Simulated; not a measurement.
# F on Ir(111): change of the work function

Wanted: Δφ(θ) for F/Ir(111), starting from the fcc site.

Calculated with an electronic-structure code; plane-wave DFT, PBE, built-in PAW.

## Step 1: Set-up

The cell holds 4 atoms: 4 Ir. Its edges and angles: a = 2.715 Å, b = 2.715 Å, c = 24.651 Å, α = 90.0°, β = 90.0°, γ = 60.0°. Vacuum lies along c.

Structure file:

```cif
data_structure
_symmetry_space_group_name_H-M 'P 1'
_symmetry_Int_Tables_number 1
_cell_length_a 2.7153
_cell_length_b 2.7153
_cell_length_c 24.6511
_cell_angle_alpha 90.000
_cell_angle_beta 90.000
_cell_angle_gamma 60.000
_cell_volume 157.40
loop_
_atom_site_label
_atom_site_type_symbol
_atom_site_fract_x
_atom_site_fract_y
_atom_site_fract_z
_atom_site_occupancy
Ir1 Ir 0.00000 0.00000 0.36510 1
Ir2 Ir 0.33333 0.33333 0.45503 1
Ir3 Ir 0.66667 0.66667 0.54497 1
Ir4 Ir 0.00000 0.00000 0.63490 1
```

## Step 2: The clean slab

The bare slab comes first, as the zero from which every change is counted. The two lowest layers are held at bulk places and the upper ones relax. The dipole correction removes the false field that a one-sided slab makes across the periodic vacuum, so each face gets a flat vacuum level of its own.

Input file input.yaml:

```yaml
crystal:
  lattice:
    - [2.7152900398, 0.0, 0.0]
    - [1.3576450199, 2.3515101531, 0.0]
    - [0.0, 0.0, 24.6510751011]
  atoms:
    - { symbol: Ir, position: [0.0, 0.0, 0.3650956383] }
    - { symbol: Ir, position: [0.3333333333, 0.3333333333, 0.4550318794] }
    - { symbol: Ir, position: [0.6666666667, 0.6666666667, 0.5449681206] }
    - { symbol: Ir, position: [0.0, 0.0, 0.6349043617] }
kpoints:
  mp_grid: { grid: [12, 12, 1] }
hamiltonian:
  xc: pbe
scf:
  occupations: { method: fermi_dirac, width: 0.1 }
  convergence: { dr2_threshold: 1.0e-08 }
efield:
  axis: 3
  dipole_correction: true
  ramp_position: 0.97
  ramp_width: 0.06
relax:
  f_tol: 0.02
  max_steps: 60
  constraints: [{ sites: [0, 1] }]
output:
  write_potential: true
  write_density: true
  volumetric_format: npy
```

Started as:

```
dft run input.yaml --threads 4 --pin off --max-ram 16384MiB --backend cpu --events-out ev --progress --plain --runs-dir out
```

Numbers of over 12 decimals in the logs are rounded to 6 here.

What it wrote:

```text
Engine: dft, x86_64-unknown-linux-gnu
Pseudopotentials: kind: paw
Pseudopotential: Ir, paw, valence charge 17, recommended cutoff 420 eV (normal), Ir.paw
Functional definition: PBE
  parameter kappa = 0.804
  parameter beta = 0.066725
  exchange = pbe_x(kappa = kappa, mu = beta*pi^2/3)
  correlation = pbe_c(beta = beta)
Crystal: 4 atoms, lattice volume = 157.398 Å³
Basis set: ecut = 420 eV, 3101 PW (Γ), exchange–correlation on 40×40×360 points (8 copies of the dense FFT grid, shifted against one another)
Bands: 41, of which v1, the nominal top of the filled ones, is band 34 counted from 1 (33 counted from 0)
Symmetry: 6 space group operations
k-points: 19 of 144 (time reversal used)
Non-local potential: Ir, projectors of the file, l = 0: 3, l = 1: 2, l = 2: 2, l = 3: 1
PAW form: soft (Blöchl's): semilocal exchange-correlation on the pseudo side does not see the compensation charge
PAW one-centre angular grid: Ir, 590 points (default); XC on 64 Gauss nodes
Initial density: superposition of atomic densities (neutral atoms: chi_scale 0, normalization atom), corrected by the library's trained network
Initial wavefunctions: pseudopotential atomic-orbital guess
Functional: x = pbe(κ = 0.804, μ = 0.219515), c = pbe(β = 0.066725)
SCF iter   1: F=—  HF=-47739.534662 eV  |F-HF|=—  |Δ(HF+E_count)|=         —  Δρ=6.19e-3  dr2=3.30e-1  ethr=1.77e-3  p=0.000 e·Å  D=2.60e-13 V/Å  ΔV_dip=-0.00 eV  dr2_dipole=3.63e-7  V_vac-E_F(+/−)=5.19/5.19 eV  ⟨swp⟩=7.8  Hψ=3557  notcnv=0  defer=2
efield: sawtooth ramp at fractional position 0.9700 (set: `efield.ramp_position`, or a place that a band, a saddle search or an elastic batch's reference lends), width 0.0600; the density the first Hamiltonian is built on has a dipole p = 0.000 e·Å; the dipole correction subtracts the counter field D = 2.60e-13 V/Å, which shifts the + side's vacuum level by -0.00 eV against the − side's; the planar-averaged density in the ramp window peaks in size at 1.1e-5 e/Å³
preconditioner: auto → LDOS  [metal: Δε(μ)=0.097 eV  Ē_g=6.266 eV  σ=0.100 eV  W_gap=0.23  n_scr=18 (ndim 8)  ℏωp=17.8 eV  f_vac=0.579  D(μ)=3.93/eV (n_scr^D=16)  β→1.0]
SCF iter   2: F=—  HF=-47739.532901 eV  |F-HF|=—  |Δ(HF+E_count)|=   1.76e-3  Δρ=2.42e-3  dr2=2.91e-2  ethr=4.85e-4  p=-0.000 e·Å  D=-4.09e-5 V/Å  ΔV_dip=0.00 eV  dr2_dipole=6.08e-7  V_vac-E_F(+/−)=5.47/5.47 eV  ⟨swp⟩=1.8  Hψ=981  notcnv=0  defer=3
SCF iter   3: F=—  HF=-47739.530411 eV  |F-HF|=—  |Δ(HF+E_count)|=   2.49e-3  Δρ=5.42e-4  dr2=4.60e-4  ethr=4.28e-5  p=-0.000 e·Å  D=-3.23e-6 V/Å  ΔV_dip=0.00 eV  dr2_dipole=1.65e-8  V_vac-E_F(+/−)=5.48/5.48 eV  ⟨swp⟩=1.8  Hψ=1050  notcnv=0  defer=3
SCF iter   4: F=—  HF=-47739.530406 eV  |F-HF|=—  |Δ(HF+E_count)|=   5.08e-6  Δρ=1.07e-4  dr2=1.71e-5  ethr=6.77e-7  p=-0.000 e·Å  D=-2.54e-6 V/Å  ΔV_dip=0.00 eV  dr2_dipole=5.92e-10  V_vac-E_F(+/−)=5.49/5.48 eV  ⟨swp⟩=2.5  Hψ=1492  notcnv=0  defer=3
SCF iter   5: F=—  HF=-47739.530411 eV  |F-HF|=—  |Δ(HF+E_count)|=   5.01e-6  Δρ=3.97e-5  dr2=2.39e-6  ethr=2.51e-8  p=-0.000 e·Å  D=-6.68e-7 V/Å  ΔV_dip=0.00 eV  dr2_dipole=1.89e-10  V_vac-E_F(+/−)=5.49/5.49 eV  ⟨swp⟩=3.4  Hψ=1824  notcnv=0  defer=3
SCF iter   6: F=—  HF=-47739.530404 eV  |F-HF|=—  |Δ(HF+E_count)|=   6.66e-6  Δρ=1.68e-5  dr2=6.19e-7  ethr=3.51e-9  p=-0.000 e·Å  D=-9.83e-7 V/Å  ΔV_dip=0.00 eV  dr2_dipole=6.66e-11  V_vac-E_F(+/−)=5.49/5.49 eV  ⟨swp⟩=2.4  Hψ=1312  notcnv=0  defer=3
SCF iter   7: F=—  HF=-47739.530405 eV  |F-HF|=—  |Δ(HF+E_count)|=   3.16e-7  Δρ=3.99e-6  dr2=5.27e-8  ethr=9.10e-10  p=-0.000 e·Å  D=-2.22e-7 V/Å  ΔV_dip=0.00 eV  dr2_dipole=5.13e-12  V_vac-E_F(+/−)=5.49/5.49 eV  ⟨swp⟩=2.8  Hψ=1526  notcnv=0  defer=3
SCF iter   8: F=-47739.530405 eV  HF=-47739.530405 eV  |F-HF|=7.57e-9  |Δ(HF+E_count)|=   1.76e-8  Δρ=1.09e-6  dr2=3.19e-9  ethr=1.47e-11  p=-0.000 e·Å  D=-4.26e-8 V/Å  ΔV_dip=0.00 eV  dr2_dipole=2.60e-13  V_vac-E_F(+/−)=5.49/5.49 eV  ⟨swp⟩=11.1  Hψ=6018  notcnv=0
SCF 1 converged in 8 iterations: F = -47739.530405 eV  dr2 = 3.19e-9
  greatest PAW one-centre occupation: 1.000 electrons in one spin orbital (limit 2), on the Ir atom at site 1 (counted from 0), in its partial waves of l = 0
relax step   1: F+E_penalty+E_count = -47739.53040454 eV  Δ(F+E_penalty+E_count) = +0.000e0 eV  max|allowed force component| = 1.352e-1 eV/Å  Δτ_max = 0.0000 Å  (8 SCF iters, accepted)
Initial density: handed on by an earlier stage of this run
Initial wavefunctions: those handed on with the density
iter 1 solved again at ethr=1.27e-4 eV; its pass at ethr=3.10e-3 eV (dr2=8.61e-2 eV) is discarded
SCF iter   1: F=—  HF=-47739.531022 eV  |F-HF|=—  |Δ(HF+E_count)|=         —  Δρ=2.46e-3  dr2=7.87e-2  ethr=1.27e-4  p=-0.000 e·Å  D=-3.42e-7 V/Å  ΔV_dip=0.00 eV  dr2_dipole=3.17e-2  V_vac-E_F(+/−)=5.48/5.48 eV  ⟨swp⟩=1.9  Hψ=2300  notcnv=0  defer=5
efield: sawtooth ramp at fractional position 0.9700 (set: `efield.ramp_position`, or a place that a band, a saddle search or an elastic batch's reference lends), width 0.0600; the density the first Hamiltonian is built on has a dipole p = -0.000 e·Å; the dipole correction subtracts the counter field D = -3.42e-7 V/Å, which shifts the + side's vacuum level by +0.00 eV against the − side's; the planar-averaged density in the ramp window peaks in size at 2.8e-6 e/Å³
preconditioner: auto → LDOS  [metal: Δε(μ)=0.080 eV  Ē_g=6.312 eV  σ=0.100 eV  W_gap=0.19  n_scr=18 (ndim 8)  ℏωp=17.8 eV  f_vac=0.582  D(μ)=3.84/eV (n_scr^D=16)  β→1.0]
SCF iter   2: F=—  HF=-47739.530289 eV  |F-HF|=—  |Δ(HF+E_count)|=   7.33e-4  Δρ=1.06e-3  dr2=4.86e-3  ethr=1.16e-4  p=0.002 e·Å  D=2.34e-3 V/Å  ΔV_dip=-0.06 eV  dr2_dipole=1.15e-3  V_vac-E_F(+/−)=5.44/5.50 eV  ⟨swp⟩=2.0  Hψ=965  notcnv=0  defer=5
SCF iter   3: F=—  HF=-47739.529489 eV  |F-HF|=—  |Δ(HF+E_count)|=   8.00e-4  Δρ=4.91e-4  dr2=1.58e-3  ethr=7.15e-6  p=0.000 e·Å  D=5.10e-4 V/Å  ΔV_dip=-0.01 eV  dr2_dipole=1.15e-5  V_vac-E_F(+/−)=5.48/5.49 eV  ⟨swp⟩=3.0  Hψ=1497  notcnv=0  defer=5
SCF iter   4: F=—  HF=-47739.529178 eV  |F-HF|=—  |Δ(HF+E_count)|=   3.11e-4  Δρ=7.80e-5  dr2=1.08e-5  ethr=2.32e-6  p=0.001 e·Å  D=9.35e-4 V/Å  ΔV_dip=-0.02 eV  dr2_dipole=1.05e-6  V_vac-E_F(+/−)=5.47/5.49 eV  ⟨swp⟩=2.2  Hψ=1153  notcnv=0  defer=5
SCF iter   5: F=—  HF=-47739.529176 eV  |F-HF|=—  |Δ(HF+E_count)|=   1.29e-6  Δρ=3.71e-5  dr2=3.99e-6  ethr=1.59e-8  p=0.001 e·Å  D=8.37e-4 V/Å  ΔV_dip=-0.02 eV  dr2_dipole=1.40e-8  V_vac-E_F(+/−)=5.47/5.50 eV  ⟨swp⟩=2.9  Hψ=1583  notcnv=0  defer=5
SCF iter   6: F=—  HF=-47739.529168 eV  |F-HF|=—  |Δ(HF+E_count)|=   8.20e-6  Δρ=9.86e-6  dr2=2.11e-7  ethr=5.87e-9  p=0.001 e·Å  D=7.52e-4 V/Å  ΔV_dip=-0.02 eV  dr2_dipole=6.09e-9  V_vac-E_F(+/−)=5.48/5.49 eV  ⟨swp⟩=2.2  Hψ=1200  notcnv=0  defer=5
SCF iter   7: F=—  HF=-47739.529168 eV  |F-HF|=—  |Δ(HF+E_count)|=   2.30e-7  Δρ=4.00e-6  dr2=3.20e-8  ethr=3.11e-10  p=0.001 e·Å  D=7.22e-4 V/Å  ΔV_dip=-0.02 eV  dr2_dipole=6.77e-9  V_vac-E_F(+/−)=5.48/5.49 eV  ⟨swp⟩=3.1  Hψ=1431  notcnv=0  defer=5
SCF iter   8: F=-47739.529169 eV  HF=-47739.529169 eV  |F-HF|=8.52e-9  |Δ(HF+E_count)|=   8.39e-8  Δρ=1.07e-6  dr2=2.70e-9  ethr=1.47e-11  p=0.001 e·Å  D=7.05e-4 V/Å  ΔV_dip=-0.02 eV  dr2_dipole=2.91e-10  V_vac-E_F(+/−)=5.48/5.49 eV  ⟨swp⟩=11.2  Hψ=5976  notcnv=0
SCF 2 converged in 8 iterations: F = -47739.529169 eV  dr2 = 2.70e-9
  greatest PAW one-centre occupation: 1.000 electrons in one spin orbital (limit 2), on the Ir atom at site 2 (counted from 0), in its partial waves of l = 0
relax step   2: F+E_penalty+E_count = -47739.52916854 eV  Δ(F+E_penalty+E_count) = +1.236e-3 eV  max|allowed force component| = 2.063e-1 eV/Å  Δτ_max = 0.0402 Å  (8 SCF iters, rejected (line search))
SCF iter   1: F=—  HF=-47739.532177 eV  |F-HF|=—  |Δ(HF+E_count)|=         —  Δρ=1.53e-3  dr2=2.86e-2  ethr=4.36e-4  p=0.001 e·Å  D=7.05e-4 V/Å  ΔV_dip=-0.02 eV  dr2_dipole=1.13e-2  V_vac-E_F(+/−)=5.48/5.50 eV  ⟨swp⟩=2.7  Hψ=1390  notcnv=0  defer=5
efield: sawtooth ramp at fractional position 0.9700 (set: `efield.ramp_position`, or a place that a band, a saddle search or an elastic batch's reference lends), width 0.0600; the density the first Hamiltonian is built on has a dipole p = 0.001 e·Å; the dipole correction subtracts the counter field D = 7.05e-4 V/Å, which shifts the + side's vacuum level by -0.02 eV against the − side's; the planar-averaged density in the ramp window peaks in size at 2.3e-6 e/Å³
preconditioner: auto → LDOS  [metal: Δε(μ)=0.082 eV  Ē_g=6.284 eV  σ=0.100 eV  W_gap=0.20  n_scr=18 (ndim 8)  ℏωp=17.8 eV  f_vac=0.581  D(μ)=3.88/eV (n_scr^D=16)  β→1.0]
SCF iter   2: F=—  HF=-47739.531733 eV  |F-HF|=—  |Δ(HF+E_count)|=   4.44e-4  Δρ=6.52e-4  dr2=1.43e-3  ethr=4.20e-5  p=-0.000 e·Å  D=-4.32e-4 V/Å  ΔV_dip=0.01 eV  dr2_dipole=2.25e-4  V_vac-E_F(+/−)=5.50/5.49 eV  ⟨swp⟩=2.1  Hψ=1154  notcnv=0  defer=5
SCF iter   3: F=—  HF=-47739.531486 eV  |F-HF|=—  |Δ(HF+E_count)|=   2.47e-4  Δρ=3.15e-4  dr2=6.21e-4  ethr=2.10e-6  p=0.000 e·Å  D=4.60e-4 V/Å  ΔV_dip=-0.01 eV  dr2_dipole=3.40e-6  V_vac-E_F(+/−)=5.48/5.49 eV  ⟨swp⟩=2.9  Hψ=1511  notcnv=0  defer=5
SCF iter   4: F=—  HF=-47739.531360 eV  |F-HF|=—  |Δ(HF+E_count)|=   1.25e-4  Δρ=4.39e-5  dr2=3.31e-6  ethr=9.13e-7  p=0.000 e·Å  D=1.92e-4 V/Å  ΔV_dip=-0.00 eV  dr2_dipole=7.76e-8  V_vac-E_F(+/−)=5.49/5.49 eV  ⟨swp⟩=2.1  Hψ=1153  notcnv=0  defer=5
SCF iter   5: F=—  HF=-47739.531341 eV  |F-HF|=—  |Δ(HF+E_count)|=   1.94e-5  Δρ=2.02e-5  dr2=1.03e-6  ethr=4.87e-9  p=0.000 e·Å  D=2.40e-4 V/Å  ΔV_dip=-0.01 eV  dr2_dipole=6.32e-9  V_vac-E_F(+/−)=5.49/5.49 eV  ⟨swp⟩=3.1  Hψ=1636  notcnv=0  defer=5
SCF iter   6: F=—  HF=-47739.531341 eV  |F-HF|=—  |Δ(HF+E_count)|=   3.79e-7  Δρ=8.03e-6  dr2=1.31e-7  ethr=1.52e-9  p=0.000 e·Å  D=2.78e-4 V/Å  ΔV_dip=-0.01 eV  dr2_dipole=2.81e-9  V_vac-E_F(+/−)=5.49/5.49 eV  ⟨swp⟩=2.2  Hψ=1171  notcnv=0  defer=5
SCF iter   7: F=—  HF=-47739.531342 eV  |F-HF|=—  |Δ(HF+E_count)|=   1.54e-7  Δρ=2.33e-6  dr2=1.11e-8  ethr=1.93e-10  p=0.000 e·Å  D=2.91e-4 V/Å  ΔV_dip=-0.01 eV  dr2_dipole=3.45e-9  V_vac-E_F(+/−)=5.49/5.49 eV  ⟨swp⟩=2.3  Hψ=1198  notcnv=0  defer=5
SCF iter   8: F=-47739.531342 eV  HF=-47739.531342 eV  |F-HF|=4.82e-9  |Δ(HF+E_count)|=   3.00e-8  Δρ=5.89e-7  dr2=7.08e-10  ethr=1.47e-11  p=0.000 e·Å  D=2.99e-4 V/Å  ΔV_dip=-0.01 eV  dr2_dipole=3.67e-11  V_vac-E_F(+/−)=5.49/5.49 eV  ⟨swp⟩=10.5  Hψ=5643  notcnv=0
SCF 3 converged in 8 iterations: F = -47739.531342 eV  dr2 = 7.08e-10
relax step   3: F+E_penalty+E_count = -47739.53134163 eV  Δ(F+E_penalty+E_count) = -9.371e-4 eV  max|allowed force component| = 2.789e-3 eV/Å  Δτ_max = 0.0158 Å  (8 SCF iters, accepted)
NSCF: frozen V_eff on 19 k-points
the band table was solved once a step of the walk had ended and its energy, with any forces and stress, was formed, with the checks that follow a solve (3881 applications of the Hamiltonian). They found nothing against the state; the energy, forces and stress were not computed again (output.eigenvalues in the input reference)
WARN: The output density's exchange-correlation potential varies sharply where the density is thin. Do not read a vacuum level from v_tot or v_xc, or from such a field of the output density. On a cell that repeats whose density bears no net charge and no dipole along the vacuum's axis use v_es (v_loc + v_h of the components); under efield.dipole_correction with no amplitude use v_es + v_field, which holds any externa [...]
SCF converged after 8 iterations
Free energy (F): -47739.531342 eV
Harris-Foulkes:  -47739.531342 eV  (|F-HF|=4.82e-9)
Internal energy: -47739.398849 eV  (E = F + TS)
E sigma→0 (E₀):  -47739.465095 eV
Entropy (-TS):   -0.132493 eV (-33.123 meV/atom)
Fermi energy:    5.735751 eV
Dipole field:    D = 0.000308 V/Å  (p = 0.000268 e·Å, saw-weighted, corrected)
Work function:   Φ+ = 5.4864 eV   Φ− = 5.4940 eV
Levels:          The Fermi level and band energies are counted from a zero that moves with the ramp; work functions are not
--- Per-component energies (eV) ---
  E_band       = -1671.576539
  E_kinetic    = 2486.113090
  E_local      = -117421.112813  (includes V_loc(G=0)·N_el)
  E_nonlocal   = 291.629511
  E_hartree    = 57547.560064
  E_xc         = -1068.589999
  E_vxc        = -1195.849487  (∫ρ·V_xc dr)
  E_paw        = -36893.549535  (= ΣΔE_a)
  E_vpaw       = -927.471881  (= ΣTr[D̂ρ^β])
  E_aug_tail   = 0.000219  (compensation charges beyond the density's cutoff)
  E_efield     = 0.000000  (sawtooth field / dipole correction)
  E_vefield    = 0.000096  (∫n·V_field dr)
  E_ewald      = 47318.550614
  E_smearing   = -0.132493  (= −TS)
  E_closure    = -0.000000  (closes the sum)
  Σ components = -47739.531342   (vs F -47739.531342, Δ=0.00e0)
--- Forces (eV/Å), atoms counted from 1 ---
  atom   1  Ir     0.00000000    -0.00000000     0.12831674
  atom   2  Ir     0.00000000    -0.00000000    -0.13090788
  atom   3  Ir    -0.00000000     0.00000000    -0.00020097
  atom   4  Ir     0.00000000     0.00000000     0.00278890
  max |Σ_I F_I| component: 3.21e-6 eV/Å
--- Band table (eV; the first three rows and the last of 19) ---
  k-point 0: bands = [... 30 lower, 2.8245, 4.5654, 4.5654, 4.9154, 4.9154, 5.0203, 5.8533, 5.8533, ... 3 higher]
  k-point 1: bands = [... 30 lower, 3.0292, 4.3234, 4.3914, 4.3950, 4.8764, 4.9658, 5.3069, 5.8533, ... 3 higher]
  k-point 2: bands = [... 30 lower, 3.6025, 3.6292, 3.8672, 4.2957, 4.5009, 4.9807, 5.8191, 5.8473, ... 3 higher]
  k-point 18: bands = [... 30 lower, 4.4076, 4.4245, 5.5716, 6.0441, 6.1830, 6.1849, 11.3203, 11.4245, ... 3 higher]
--- Relaxed structure (3 steps of the walk, 2 accepted, 0 SCFs on fresh bases) ---
  F+E_penalty+E_count = -47739.53134163 eV   max|allowed force component| = 2.789e-3 eV/Å
  atoms:
    - { symbol: Ir, position: [0.0, 0.0, 0.365096] }
    - { symbol: Ir, position: [0.333333, 0.333333, 0.4550318794] }
    - { symbol: Ir, position: [0.666667, 0.666667, 0.544863] }
    - { symbol: Ir, position: [-7.456010270164227e-19, 0, 0.634264] }
```

Elapsed: 12 s, on 4 threads of Intel Xeon Platinum 8375C at 2.90GHz (Ice Lake), shared host; peak memory 0.58 GiB.

Relaxation path:

```
step  energy less that of the first step (eV)  largest force component (eV/Å)
   1                                   0.0000                          0.1352
   2                                   0.0012                          0.2063
   3                                  -0.0009                          0.0028
```

Relaxation step 2 was tried and not accepted.

Forces are held to the 6 operations that the run works with; a distortion that breaks them can't arise in this run.

The atoms that moved most (Å):

```
atom     dx     dy      dz  length
 Ir4  0.000  0.000  -0.016   0.016
```

Final coordinates:

```xyz
4
Lattice="2.7153 0.0000 0.0000 1.3576 2.3515 0.0000 0.0000 0.0000 24.6511" Properties=species:S:1:pos:R:3
Ir    0.0000    0.0000    9.0000
Ir    1.3576    0.7838   11.2170
Ir    2.7153    1.5677   13.4315
Ir    0.0000    0.0000   15.6353
```

Numbers from this step:

- energy at zero smearing: -47739.4651 eV
- work function, upper face: 5.486 eV
- dipole along the normal: 2.68e-4 e·Å

Running mean over 2.217 Å of the planar mean; the ramp of the sawtooth is left out. The electron's electrostatic potential energy less the Fermi level by z:

```
z (Å)  electron's electrostatic potential energy less the Fermi level (eV)
    4                                                                 5.49
    5                                                                 5.49
    6                                                                 5.42
    7                                                                 4.28
    8                                                                -5.49
    9                                                                -12.7
   10                                                                -13.3
   11                                                                -13.5
   12                                                                -13.6
   13                                                                -13.6
   14                                                                -13.6
   15                                                                -13.3
   16                                                                -11.7
   17                                                               -0.753
   18                                                                 5.04
   19                                                                 5.46
   20                                                                 5.48
   21                                                                 5.49
```

The relaxation took 3 steps and lowered the energy by 9.4e-4 eV; the largest force on the free atoms ends at 0.0028 eV/Å.

The work function of the upper face is 5.49 eV.

(Part 1 of 4 ends here.)

[Logs are printed without paths, hosts, clocks, repeated set-up lines and the standing remarks that a program may print on its own settings, such as how far it seeks lower states.]

[Hosts, paths, dates, database ids (printed as entryN), source tags and the programs' standing remarks are cut or masked in the printed files.]

[Maps of the electrostatic potential energy from the program leave out the sawtooth potential of an applied field or a dipole correction, so their vacuum need not be flat; planar profiles and work functions include it.]
